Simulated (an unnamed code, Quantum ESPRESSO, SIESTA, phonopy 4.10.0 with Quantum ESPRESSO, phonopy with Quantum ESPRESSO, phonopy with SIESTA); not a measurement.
# RbCdBr2Cl (P4/mmm): frozen phonons in the unit cell

Is this structure of RbCdBr2Cl (P4/mmm) stable at the zone centre, and do the programs agree?

Calculated with Quantum ESPRESSO 7.5; DFT LDA, scalar-relativistic, plane waves, JTH PAW pseudopotentials (first level).

The structure was built from a prototype and need not be the compound's stable phase.

## Step 1: Set-up

Symmetry: P4/mmm, No. 123, tetragonal system. The conventional cell has a = 5.548 Å, b = 5.548 Å, c = 5.548 Å, α = 90.00°, β = 90.00°, γ = 90.00°. Rb has 8 Br at 3.92 Å and 4 Cl at 3.92 Å nearest. Nearest to Cd lie 4 Br at 2.77 Å and 2 Cl at 2.77 Å. Nearest to Br lie 2 Cd at 2.77 Å and 4 Rb at 3.92 Å. Nearest to Cl lie 2 Cd at 2.77 Å and 4 Rb at 3.92 Å. Farther neighbours and most contacts between anions are not listed.

## Step 2: A first look

A cheap run with smearing and empty bands tells whether the crystal has a gap, which sets the smearing width and the k meshes later on.

This step: DFT LDA, scalar-relativistic, plane waves, PAW; PAW set soft_1 (unnamed code).

The input, input.yaml:

```yaml
crystal:
  lattice:
    - [5.5484, 0.0, 0.0]
    - [0.0, 5.5484, 0.0]
    - [0.0, 0.0, 5.5484]
  atoms:
    - { symbol: Rb, position: [0.0, 0.0, 0.0] }
    - { symbol: Cd, position: [0.5, 0.5, 0.5] }
    - { symbol: Br, position: [0.5, 0.0, 0.5] }
    - { symbol: Br, position: [0.0, 0.5, 0.5] }
    - { symbol: Cl, position: [0.5, 0.5, 0.0] }
kpoints:
  mp_grid: { grid: [4, 4, 4] }
hamiltonian:
  xc: lda
  pseudopotentials: { kind: paw, paw: { folder: soft_1 }, xc_functional: pbe }
scf:
  occupations: { method: gaussian, width: 0.1 }
output:
  forces: true
  stress: true
  eigenvalues: true
```

Run with:

```bash
> dft run input.yaml --threads 4 --pin off --max-ram 9216MiB --backend cpu --events-out ev --progress --plain --runs-dir out
```

Numbers of over 12 decimals in the logs are rounded to 6 here.

Log:

```text
Engine: dft, x86_64-unknown-linux-gnu
Pseudopotentials: kind: paw
Pseudopotential: Rb, paw, valence charge 9, recommended cutoff 420 eV (normal), soft_1/Rb.paw
Pseudopotential: Cd, paw, valence charge 20, recommended cutoff 420 eV (normal), soft_1/Cd.paw
Pseudopotential: Br, paw, valence charge 7, recommended cutoff 420 eV (normal), soft_1/Br.paw
Pseudopotential: Cl, paw, valence charge 7, recommended cutoff 420 eV (normal), soft_1/Cl.paw
Functional definition: SPW92
  exchange = slater_x
  correlation = pw_c
Crystal: 5 atoms, lattice volume = 170.806 Å³
Basis set: ecut = 420 eV, 3287 PW (Γ)
Bands: 30, of which v1, the nominal top of the filled ones, is band 25 counted from 1 (24 counted from 0)
Symmetry: 16 space group operations
Space group: P4/mmm (ITA 123), of the structure as read, at distance tolerance 5.5e-5 Å
k-points: 18 of 64
Non-local potential: Rb, projectors of the file, l = 0: 3, l = 1: 2, l = 2: 2
[...]
--- Forces (eV/Å), atoms counted from 1 ---
  atom   1  Rb    -0.00000000     0.00000000     0.00000000
  atom   2  Cd     0.00000000     0.00000000     0.00000000
  atom   3  Br     0.00000000    -0.00000000     0.00000000
  atom   4  Br     0.00000000     0.00000000     0.00000000
  atom   5  Cl     0.00000000     0.00000000     0.00000000
  max |Σ_I F_I| component: 2.14e-28 eV/Å
--- Stress (GPa, compression-positive) ---
       -3.455454       0.000000       0.000000
        0.000000      -3.455454       0.000000
        0.000000       0.000000      -4.717535
  P = ⅓ Tr σ = -3.8761 GPa (-38.761 kbar)
--- Band table (eV; the first three rows and the last of 18) ---
  k-point 0: bands = [... 21 lower, 1.5904, 1.6640, 1.7182, 1.7182, 2.7498, 6.4710, 8.1510, 8.3567, ... 1 higher]
  k-point 1: bands = [... 21 lower, 1.3667, 1.4967, 1.6807, 1.6807, 3.8637, 7.1333, 8.4859, 8.9299, ... 1 higher]
  k-point 2: bands = [... 21 lower, 1.2784, 1.4085, 1.6458, 1.6458, 5.0444, 8.3404, 8.5356, 9.3858, ... 1 higher]
  k-point 17: bands = [... 21 lower, 2.0313, 2.0313, 2.1819, 2.2183, 7.2308, 7.4134, 7.4134, 7.8012, ... 1 higher]
[key lines of the parts left out:]
SCF converged after 9 iterations
Free energy (F): -17726.428416 eV
Fermi energy:    2.493495 eV
```

Wall time 1.6 s (4 threads of Intel Xeon at 2.70GHz, shared host); peak memory 0.5 GiB; 5.4 s of CPU time.

Worked out from the results:

| Quantity | Value |
| --- | --- |
| pressure | -3.876 GPa |
| volume per atom | 34.16 Å³ |
| gap on the k-mesh | 0.5315 eV |

A gap of 0.53 eV opens on this mesh, so the crystal is taken as an insulator; the start stands at -3.9 GPa.

## Step 3: Relaxing the cell, Quantum ESPRESSO LDA

A level has its own equilibrium cell, which is sought here; levels that aren't relaxed below take the first one's cell. Plane waves with JTH PAW potentials: the basis doesn't move with the atoms and converges with the cutoff.

This step: DFT LDA, scalar-relativistic, plane waves, JTH PAW pseudopotentials (Quantum ESPRESSO 7.5).

The input, relax.py:

```python
import os
import numpy as np
from ase.io import read, write
from ase.calculators.espresso import Espresso, EspressoProfile
from ase.constraints import FixSymmetry
from ase.optimize import BFGS
from ase.filters import FrechetCellFilter

def calculator(label):
    return Espresso(profile=EspressoProfile(command='mpirun -n 4 pw.x -nk 4', pseudo_dir=os.path.abspath('pseudo')), directory=label,
                    pseudopotentials={'Rb': 'Rb.upf', 'Cd': 'Cd.upf', 'Br': 'Br.upf', 'Cl': 'Cl.upf'}, kpts=(6, 6, 6),
                    input_data=dict(ecutwfc=54.0, ecutrho=270.0, occupations='smearing', smearing='gaussian', degauss=0.002, conv_thr=1e-10,
                                    mixing_beta=0.7, electron_maxstep=200, tprnfor=True, tstress=True, disk_io='none'))

atoms = read('POSCAR')
atoms.set_constraint(FixSymmetry(atoms, symprec=1e-3))
atoms.calc = calculator('relax')
opt = BFGS(FrechetCellFilter(atoms), trajectory='relax.traj')
if not opt.run(fmax=0.002, steps=80):
    raise RuntimeError('relaxation not converged')
print('cell', atoms.cell.cellpar().round(4), 'volume per atom', round(atoms.get_volume() / len(atoms), 4))
```

The input, POSCAR:

```
Rb Cd Br Cl
 1.0000000000000000
     5.5484000000000000    0.0000000000000000    0.0000000000000000
     0.0000000000000000    5.5484000000000000    0.0000000000000000
     0.0000000000000000    0.0000000000000000    5.5484000000000000
 Rb  Cd  Br  Cl 
   1   1   2   1
Direct
  0.0000000000000000  0.0000000000000000  0.0000000000000000
  0.5000000000000000  0.5000000000000000  0.5000000000000000
  0.5000000000000000  0.0000000000000000  0.5000000000000000
  0.0000000000000000  0.5000000000000000  0.5000000000000000
  0.5000000000000000  0.5000000000000000  0.0000000000000000
```

Run with:

```bash
> python relax.py
```

Log:

```text
[clock times left out]
Step          Energy          fmax
BFGS:    0   -14651.966516        1.012443
BFGS:    1   -14651.995981        0.986178
BFGS:    2   -14652.281635        0.533574
BFGS:    3   -14652.322445        0.237884
BFGS:    4   -14652.328332        0.191907
BFGS:    5   -14652.329454        0.190072
BFGS:    6   -14652.348426        0.015002
BFGS:    7   -14652.348398        0.001823
cell [ 5.367   5.367   5.0683 90.     90.     90.    ] volume per atom 29.1979
```

Hardware: 4 MPI ranks.

The steps of the relaxation:

| step | energy less that of the first step (eV) | volume (Å³) |
| --- | --- | --- |
| 1 | 0.0000 | 170.81 |
| 2 | -0.0295 | 169.59 |
| 3 | -0.3151 | 153.79 |
| 4 | -0.3559 | 143.38 |
| 5 | -0.3618 | 145.71 |
| 6 | -0.3629 | 145.78 |
| 7 | -0.3819 | 146.14 |
| 8 | -0.3819 | 145.99 |

| conventional cell, symmetrised | before | after | change |
| --- | --- | --- | --- |
| a (Å) | 5.548 | 5.367 | -3.3 % |
| b (Å) | 5.548 | 5.367 | -3.3 % |
| c (Å) | 5.548 | 5.068 | -8.7 % |
| volume (Å³/atom) | 34.16 | 29.20 | -14.5 % |

The relaxed structure:

```
Rb Cd Br Cl
1.0
     5.36698    0.00000    0.00000
     0.00000    5.36698    0.00000
     0.00000    0.00000    5.06830
Rb Cd Br Cl
1 1 2 1
Direct
  0.00000 0.00000 0.00000
  0.50000 0.50000 0.50000
  0.50000 0.00000 0.50000
  0.00000 0.50000 0.50000
  0.50000 0.50000 0.00000
```

Worked out from the results:

* volume per atom: 29.20 Å³

The cutoff is raised for this step, since the stress converges more slowly than the forces and a low one would shrink the cell.

## Step 4: Displaced cells, Quantum ESPRESSO LDA (own cell)

At the zone centre all cells move alike, so single atoms of the unit cell are moved, by 0.01 Å along the few directions that symmetry leaves unlike.

The input, forces.py:

```python
import os
import numpy as np
from ase.io import read, write
from ase.calculators.espresso import Espresso, EspressoProfile
from glob import glob

def calculator(label):
    return Espresso(profile=EspressoProfile(command='mpirun -n 4 pw.x -nk 4', pseudo_dir=os.path.abspath('pseudo')), directory=label,
                    pseudopotentials={'Rb': 'Rb.upf', 'Cd': 'Cd.upf', 'Br': 'Br.upf', 'Cl': 'Cl.upf'}, kpts=(6, 6, 6),
                    input_data=dict(ecutwfc=40.0, ecutrho=200.0, occupations='smearing', smearing='gaussian', degauss=0.002, conv_thr=1e-10,
                                    mixing_beta=0.7, electron_maxstep=200, tprnfor=True, tstress=False, disk_io='none'))

forces = []
for name in sorted(glob('POSCAR-*')):
    atoms = read(name, format='vasp')
    atoms.calc = calculator(name.replace('POSCAR', 'disp'))
    forces.append(atoms.get_forces())
    print(name, 'energy', round(atoms.get_potential_energy(), 6), 'eV  largest force', round(float(abs(forces[-1]).max()), 5), 'eV/A', flush=True)
np.save('forces.npy', np.array(forces))
```

The input, POSCAR:

```
Rb Cd Br Cl
 1.0000000000000000
     5.3669812999999991    0.0000000000000000    0.0000000000000000
     0.0000000000000000    5.3669812999999991    0.0000000000000000
     0.0000000000000000    0.0000000000000000    5.0682959999999992
 Rb  Cd  Br  Cl 
   1   1   2   1
Direct
  0.0000000000000000  0.0000000000000000  0.0000000000000000
  0.5000000000000000  0.5000000000000000  0.5000000000000000
  0.5000000000000000  0.0000000000000000  0.5000000000000000
  0.0000000000000000  0.5000000000000000  0.5000000000000000
  0.5000000000000000  0.5000000000000000  0.0000000000000000
```

The input, displace.py:

```python
import phonopy
from phonopy.interface.calculator import read_crystal_structure, write_supercells_with_displacements

cell, info = read_crystal_structure('POSCAR', interface_mode='vasp')
ph = phonopy.Phonopy(cell, supercell_matrix=[1, 1, 1], primitive_matrix='P')
ph.generate_displacements(distance=0.01)
write_supercells_with_displacements('vasp', ph.supercell, ph.supercells_with_displacements)
ph.save('phonopy_disp.yaml')
print(len(ph.supercells_with_displacements), 'displaced supercells of', len(ph.supercell), 'atoms')
```

Run with:

```bash
> python displace.py
> python forces.py
```

Log:

```text
POSCAR-001 energy -14652.330925 eV  largest force 0.00377 eV/A
POSCAR-002 energy -14652.330733 eV  largest force 0.04023 eV/A
POSCAR-003 energy -14652.330807 eV  largest force 0.04109 eV/A
POSCAR-004 energy -14652.330751 eV  largest force 0.05409 eV/A
```

Hardware: 4 MPI ranks.

The largest force components lie between 0.0038 and 0.054 eV/Å; forces this small want a tight SCF. The forces are taken at 40 Ry, well under the cutoff of the relaxation, so they carry a larger basis error.

## Step 5: Force constants by phonopy, Quantum ESPRESSO LDA (own cell)

Forces over shifts give the constants, symmetry fills in the rest, and the drift of the forces is removed so that the acoustic modes vanish at Γ.

The input, phonons.py:

```python
import numpy as np
import phonopy

ph = phonopy.load('phonopy_disp.yaml', produce_fc=False, is_nac=False)
f = np.load('forces.npy')
ph.forces = f - f.mean(axis=1, keepdims=True)
ph.produce_force_constants()
ph.symmetrize_force_constants()
ph.run_qpoints([[0, 0, 0]])
print('THz', np.round(ph.qpoints.frequencies[0], 3))
ph.set_irreps([0, 0, 0], degeneracy_tolerance=0.05)
ph.show_irreps()
```

Run with:

```bash
> python phonons.py
```

Log:

```text
THz [-0.404 -0.404 -0.     0.     0.     1.016  1.173  1.181  1.181  1.374
  1.374  1.45   5.502  5.502  8.042]

-------------------------------
  Irreducible representations
-------------------------------
q-point: [0. 0. 0.]
Point group: 4/mmm
Point group at q-point: 4/mmm

Original rotation matrices:

     1         2         3         4         5         6
 --------  --------  --------  --------  --------  --------
  1  0  0  -1  0  0   0 -1  0   0  1  0  -1  0  0   1  0  0
  0  1  0   0 -1  0   1  0  0  -1  0  0   0 -1  0   0  1  0
  0  0  1   0  0 -1   0  0  1   0  0 -1   0  0  1   0  0 -1

     7         8         9        10        11        12
 --------  --------  --------  --------  --------  --------
  0  1  0   0 -1  0   1  0  0  -1  0  0   0 -1  0   0  1  0
 -1  0  0   1  0  0   0 -1  0   0  1  0  -1  0  0   1  0  0
  0  0  1   0  0 -1   0  0 -1   0  0  1   0  0 -1   0  0  1

    13        14        15        16
 --------  --------  --------  --------
 -1  0  0   1  0  0   0  1  0   0 -1  0
  0  1  0   0 -1  0   1  0  0  -1  0  0
  0  0 -1   0  0  1   0  0 -1   0  0  1

Transformation matrix:

 1.000  0.000  0.000
 0.000  1.000  0.000
 0.000  0.000  1.000

Rotation matrices after transformation matrix:

     E         i        C4        S4        C2        sgh
 --------  --------  --------  --------  --------  --------
  1  0  0  -1  0  0   0 -1  0   0  1  0  -1  0  0   1  0  0
  0  1  0   0 -1  0   1  0  0  -1  0  0   0 -1  0   0  1  0
  0  0  1   0  0 -1   0  0  1   0  0 -1   0  0  1   0  0 -1

    C4        S4        C2'       sgv      C2''       sgd
 --------  --------  --------  --------  --------  --------
  0  1  0   0 -1  0   1  0  0  -1  0  0   0 -1  0   0  1  0
 -1  0  0   1  0  0   0 -1  0   0  1  0  -1  0  0   1  0  0
  0  0  1   0  0 -1   0  0 -1   0  0  1   0  0 -1   0  0  1

    C2'       sgv      C2''       sgd
 --------  --------  --------  --------
 -1  0  0   1  0  0   0  1  0   0 -1  0
  0  1  0   0 -1  0   1  0  0  -1  0  0
  0  0 -1   0  0  1   0  0 -1   0  0  1

Character table:

  1 (  -0.404): Eu
    ( 2,   0.0) ( 2, 180.0) ( 0,   0.0) ( 0,   0.0) ( 2, 180.0) ( 2,   0.0)
    ( 0,   0.0) ( 0,   0.0) ( 0,   0.0) ( 0,   0.0) ( 0,   0.0) ( 0,   0.0)
    ( 0,   0.0) ( 0,   0.0) ( 0,   0.0) ( 0,   0.0)

  3 (   0.000): Not found. Try adjusting tolerance value in IRREPS.
    ( 3,   0.0) ( 3, 180.0) ( 1,   0.0) ( 1, 180.0) ( 1, 180.0) ( 1,   0.0)
    ( 1,   0.0) ( 1, 180.0) ( 1, 180.0) ( 1,   0.0) ( 1, 180.0) ( 1,   0.0)
    ( 1, 180.0) ( 1,   0.0) ( 1, 180.0) ( 1,   0.0)

  6 (   1.016): B2u
    ( 1,   0.0) ( 1, 180.0) ( 1, 180.0) ( 1,   0.0) ( 1,   0.0) ( 1, 180.0)
    ( 1, 180.0) ( 1,   0.0) ( 1, 180.0) ( 1,   0.0) ( 1,   0.0) ( 1, 180.0)
    ( 1, 180.0) ( 1,   0.0) ( 1,   0.0) ( 1, 180.0)

  7 (   1.173): Not found. Try adjusting tolerance value in IRREPS.
    ( 3,   0.0) ( 3, 180.0) ( 1,   0.0) ( 1, 180.0) ( 1, 180.0) ( 1,   0.0)
    ( 1,   0.0) ( 1, 180.0) ( 1, 180.0) ( 1,   0.0) ( 1, 180.0) ( 1,   0.0)
    ( 1, 180.0) ( 1,   0.0) ( 1, 180.0) ( 1,   0.0)

 10 (   1.374): Eu
    ( 2,   0.0) ( 2, 180.0) ( 0,   0.0) ( 0,   0.0) ( 2, 180.0) ( 2,   0.0)
    ( 0,   0.0) ( 0,   0.0) ( 0,   0.0) ( 0,   0.0) ( 0,   0.0) ( 0,   0.0)
    ( 0,   0.0) ( 0,   0.0) ( 0,   0.0) ( 0,   0.0)

 12 (   1.450): A2u
    ( 1,   0.0) ( 1, 180.0) ( 1,   0.0) ( 1, 180.0) ( 1,   0.0) ( 1, 180.0)
    ( 1,   0.0) ( 1, 180.0) ( 1, 180.0) ( 1,   0.0) ( 1, 180.0) ( 1,   0.0)
    ( 1, 180.0) ( 1,   0.0) ( 1, 180.0) ( 1,   0.0)

 13 (   5.502): Eu
    ( 2,   0.0) ( 2, 180.0) ( 0,   0.0) ( 0,   0.0) ( 2, 180.0) ( 2,   0.0)
    ( 0,   0.0) ( 0,   0.0) ( 0,   0.0) ( 0,   0.0) ( 0,   0.0) ( 0,   0.0)
    ( 0,   0.0) ( 0,   0.0) ( 0,   0.0) ( 0,   0.0)

 15 (   8.042): A2u
    ( 1,   0.0) ( 1, 180.0) ( 1,   0.0) ( 1, 180.0) ( 1,   0.0) ( 1, 180.0)
    ( 1,   0.0) ( 1, 180.0) ( 1, 180.0) ( 1,   0.0) ( 1, 180.0) ( 1,   0.0)
    ( 1, 180.0) ( 1,   0.0) ( 1, 180.0) ( 1,   0.0)
```

Numbers from this step:

```yaml
highest_optical_zone_centre_mode_no_lo_to_term: 268.2 cm⁻¹
lowest_optical_zone_centre_mode: -13.46 cm⁻¹
```

No LO-TO term; unit eigenvectors of the mass-weighted matrix. Modes at Γ, with each element's share of the kinetic energy (negative means imaginary):

| mode | frequency (cm⁻¹) | Rb % | Cd % | Br % | Cl % |
| --- | --- | --- | --- | --- | --- |
| 1 | -13.5 | 41 | 1 | 6 | 53 |
| 2 | -13.5 | 41 | 1 | 6 | 53 |
| 3 | 0.0 | 22 | 29 | 41 | 9 |
| 4 | 0.0 | 22 | 29 | 41 | 9 |
| 5 | 0.0 | 22 | 29 | 41 | 9 |
| 6 | 33.9 | 0 | 0 | 100 | 0 |
| 7 | 39.1 | 10 | 56 | 27 | 7 |
| 8 | 39.4 | 0 | 35 | 61 | 5 |
| 9 | 39.4 | 0 | 35 | 61 | 5 |
| 10 | 45.8 | 37 | 12 | 21 | 29 |
| 11 | 45.8 | 37 | 12 | 21 | 29 |
| 12 | 48.4 | 68 | 0 | 31 | 0 |
| 13 | 183.5 | 0 | 24 | 72 | 4 |
| 14 | 183.5 | 0 | 24 | 72 | 4 |
| 15 | 268.2 | 0 | 15 | 1 | 84 |

Displacements in mode 1 (-13.5 cm⁻¹), the largest set to 1:
```
Rb1  0.00 -0.56  0.00
Cd2  0.00  0.06  0.00
Br3  0.00  0.19  0.00
Br4  0.00 -0.11  0.00
Cl5  0.00  1.00  0.00
```

Displacements in mode 6 (33.9 cm⁻¹), the largest set to 1:
```
Rb1  0.00  0.00  0.00
Cd2  0.00  0.00  0.00
Br3  0.00  0.00  1.00
Br4  0.00  0.00 -1.00
Cl5  0.00  0.00  0.00
```

The lowest optical mode at Γ is imaginary, 13i cm⁻¹.

## Step 6: The level's own cell, SIESTA LDA DZP

A level has its own equilibrium cell, which is sought here; levels that aren't relaxed below take the first one's cell. Strictly confined atomic orbitals (DZP) keep the basis small; forces then carry an error of the basis and a ripple from the real-space grid.

This step: DFT LDA, numerical atomic orbitals (DZP), PseudoDojo norm-conserving pseudopotentials converted to PSML (SIESTA 5.4.2).

The input, relax.py:

```python
import os
import numpy as np
from ase.io import read, write
from ase.units import Rydberg
from ase.calculators.siesta import Siesta
from ase.calculators.siesta.parameters import Species
from ase.constraints import FixSymmetry
from ase.optimize import BFGS
from ase.filters import FrechetCellFilter

def calculator(label):
    return Siesta(label='siesta', directory=label, command='mpirun -n 4 siesta < PREFIX.fdf > PREFIX.out', xc='PW92', basis_set='DZP',
                  energy_shift=0.005 * Rydberg, mesh_cutoff=800 * Rydberg, spin='non-polarized', pseudo_path=os.path.abspath('pseudo'), symlink_pseudos=True,
                  species=[Species(symbol=e, basis_set='DZP', pseudopotential=e + '.psml') for e in ['Rb', 'Cd', 'Br', 'Cl']],
                  fdf_arguments={'kgrid.MonkhorstPack': ['6 0 0 0.0', '0 6 0 0.0', '0 0 6 0.0'], 'SCF.DM.Tolerance': 1e-6, 'MaxSCFIterations': 200, 'SCF.MustConverge': True,
                                 'ElectronicTemperature': '0.01 eV', 'SCF.Mixer.Weight': 0.2, 'SCF.Mixer.History': 8, 'Diag.ParallelOverK': True,
                                 'Grid.CellSampling': ['0.5 0.5 0.0', '0.5 0.0 0.5', '0.0 0.5 0.5']})

atoms = read('POSCAR')
atoms.set_constraint(FixSymmetry(atoms, symprec=1e-3))
atoms.calc = calculator('relax')
opt = BFGS(FrechetCellFilter(atoms), trajectory='relax.traj')
if not opt.run(fmax=0.002, steps=80):
    raise RuntimeError('relaxation not converged')
print('cell', atoms.cell.cellpar().round(4), 'volume per atom', round(atoms.get_volume() / len(atoms), 4))
```

POSCAR is that of step 4.

Run with:

```bash
> python relax.py
```

Log:

```text
[clock times left out]
Step          Energy          fmax
BFGS:    0    -6816.697926        0.059281
BFGS:    1    -6816.698031        0.055908
BFGS:    2    -6816.698889        0.014985
BFGS:    3    -6816.698898        0.016388
BFGS:    4    -6816.698908        0.016512
BFGS:    5    -6816.698926        0.014227
BFGS:    6    -6816.698947        0.008289
BFGS:    7    -6816.698957        0.002630
BFGS:    8    -6816.698957        0.000554
cell [ 5.3482  5.3482  5.0703 90.     90.     90.    ] volume per atom 29.0052
```

Step by step:

| step | energy less that of the first step (eV) | volume (Å³) |
| --- | --- | --- |
| 1 | 0.0000 | 145.99 |
| 2 | -0.0001 | 145.93 |
| 3 | -0.0010 | 145.02 |
| 4 | -0.0010 | 144.97 |
| 5 | -0.0010 | 144.93 |
| 6 | -0.0010 | 144.90 |
| 7 | -0.0010 | 144.92 |
| 8 | -0.0010 | 144.98 |
| 9 | -0.0010 | 145.03 |

| conventional cell, symmetrised | before | after | change |
| --- | --- | --- | --- |
| a (Å) | 5.367 | 5.348 | -0.4 % |
| b (Å) | 5.367 | 5.348 | -0.4 % |
| c (Å) | 5.068 | 5.070 | +0.0 % |
| volume (Å³/atom) | 29.20 | 29.01 | -0.7 % |

Final coordinates:

```xyz
5
Lattice="5.3482 0.0000 0.0000 0.0000 5.3482 0.0000 0.0000 0.0000 5.0703" Properties=species:S:1:pos:R:3 pbc="T T T"
Rb    0.0000    0.0000    0.0000
Cd    2.6741    2.6741    2.5352
Br    2.6741    0.0000    2.5352
Br    0.0000    2.6741    2.5352
Cl    2.6741    2.6741    0.0000
```

Numbers from this step:

```yaml
volume_per_atom: 29.01 Å³
```

Its volume is 0.7 % below that of the first level.

(Part 1 of 2 ends here.)

[Host names and launcher messages were left out of these logs when they were recorded.]

[Logs are printed without paths, hosts, clocks, repeated set-up lines and the standing remarks that a program may print on its own settings, such as how far it seeks lower states.]

[Hosts, paths, dates, database ids (printed as entryN), source tags and the programs' standing remarks are cut or masked in the printed files.]
